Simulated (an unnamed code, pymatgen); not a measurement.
**K3F: calculated diffraction lines**

Space group P6_3/mmc (no. 194), a = 11.1699 Å, c = 3.6773 Å.

| site | atom | x | y | z |
| --- | --- | --- | --- | --- |
| 6h | K | 0.2287 | 0.4574 | 1/4 |
| 2d | F | 1/3 | 2/3 | 3/4 |

The structure is made up (other elements in a known structure type) and was relaxed with DFT (r2SCAN) in that symmetry; it need not be stable.

Give the powder pattern for Co Kα1 X-rays, λ = 1.78896 Å, 2θ from 0° to 70° (lines of intensity 1 or more; no thermal factor).

```
2θ (°)   d (Å)      I  hkl
10.611  9.6734  100.0  100
18.432  5.5850   16.5  110
21.315  4.8367   39.7  200
28.322  3.6562   41.6  210
30.167  3.4373   31.3  101
32.211  3.2245    7.6  300
35.584  2.9273   25.5  201
38.950  2.6829   17.7  310
40.363  2.5928    8.6  211
43.301  2.4244   42.9  301
43.415  2.4184   12.4  400
48.749  2.1674   38.0  311
52.551  2.0206    1.1  401
56.168  1.9000    4.2  321
57.433  1.8617   14.6  330
58.220  1.8386    5.0  002
58.496  1.8307    1.5  411
58.588  1.8281    2.2  420
59.366  1.8063    2.0  102
61.973  1.7374    2.8  510
62.725  1.7187    3.3  202
62.990  1.7122    1.9  501
65.986  1.6426    6.4  212
66.243  1.6370    4.7  421
68.114  1.5972    1.6  302
68.452  1.5903    2.6  430
69.418  1.5709    5.5  511
```

The strongest lines are 100 at 10.61°, 301 at 43.30° and 210 at 28.32°. These are simulated lines (pymatgen; kinematic powder X-ray diffraction, neutral independent atoms without anomalous dispersion, Lorentz-polarisation factor of an unpolarised beam without monochromator).

Intensity goes as |F|² × multiplicity × Lorentz-polarisation factor, with F = Σ f exp(−B s²) × Σ exp 2πi(hx + ky + lz) over the elements, s = sin θ/λ (f in electrons):

| hkl | s (Å⁻¹) | K: f·T × phase sum | F: f·T × phase sum | abs F | m | LP | I |
| --- | --- | --- | --- | --- | --- | --- | --- |
| 100 | 0.052 | 18.15 × (-1.39) | 8.80 × (-1.00) | 34.1 | 6 | 230.9 | 100.0 |
| 101 | 0.145 | 15.39 × (-3.43) | 7.62 × (1.73) | 39.7 | 12 | 26.7 | 31.3 |
| 300 | 0.155 | 15.10 × (-2.95) | 7.46 × (2.00) | 29.6 | 6 | 23.2 | 7.6 |

For 100, |F| is 27 % of what all atoms in phase would give; for 300 it is 28 %.

Q: Which lines appear with neutrons of λ = 1 Å between 1° and 30°, and how strong are they (all lines; no thermal factor)?

| 2θ (°) | d (Å) | I | hkl |
| --- | --- | --- | --- |
| 5.926 | 9.6734 | 100.0 | 100 |
| 10.273 | 5.5850 | 48.0 | 110 |
| 11.867 | 4.8367 | 39.4 | 200 |
| 15.720 | 3.6562 | 9.5 | 210 |
| 16.728 | 3.4373 | 1.7 | 101 |
| 17.841 | 3.2245 | 0.0 | 300 |
| 19.669 | 2.9273 | 48.6 | 201 |
| 20.629 | 2.7925 | 5.2 | 220 |
| 21.481 | 2.6829 | 26.8 | 310 |
| 22.238 | 2.5928 | 36.4 | 211 |
| 23.803 | 2.4244 | 39.0 | 301 |
| 23.864 | 2.4184 | 6.0 | 400 |
| 26.041 | 2.2192 | 4.7 | 320 |
| 26.676 | 2.1674 | 84.7 | 311 |
| 27.403 | 2.1109 | 8.8 | 410 |
| 28.654 | 2.0206 | 9.1 | 401 |
| 29.955 | 1.9347 | 0.1 | 500 |

The strongest lines are 100 at 5.93°, 311 at 26.68° and 201 at 19.67°. These are simulated lines (pymatgen; kinematic powder neutron diffraction, constant wavelength, bound coherent scattering lengths of natural elements, Lorentz factor 1/(sin² θ cos θ), nuclear scattering alone).

Scattering powers: K Z = 19, b = 3.67 fm and F Z = 9, b = 5.654 fm.

What the underlying runs cost (K3F), all on 4 threads of Intel Xeon Platinum 8581C at 2.10GHz (Emerald Rapids), shared host:

| program | run | level | atoms | k-mesh | cutoff | wall time |
| --- | --- | --- | --- | --- | --- | --- |
| pymatgen | X-ray powder pattern | – | – | – | – | 1.5 s |
| pymatgen | neutron powder pattern | – | – | – | – | 1.4 s |
| unnamed code | cell relaxation | r2SCAN | 8 | 4×4×4 | 500 eV | 2.5 min |

[Logs are printed without paths, hosts, clocks, repeated set-up lines and the standing remarks that a program may print on its own settings, such as how far it seeks lower states.]

[A formula made up here can match a known compound.]
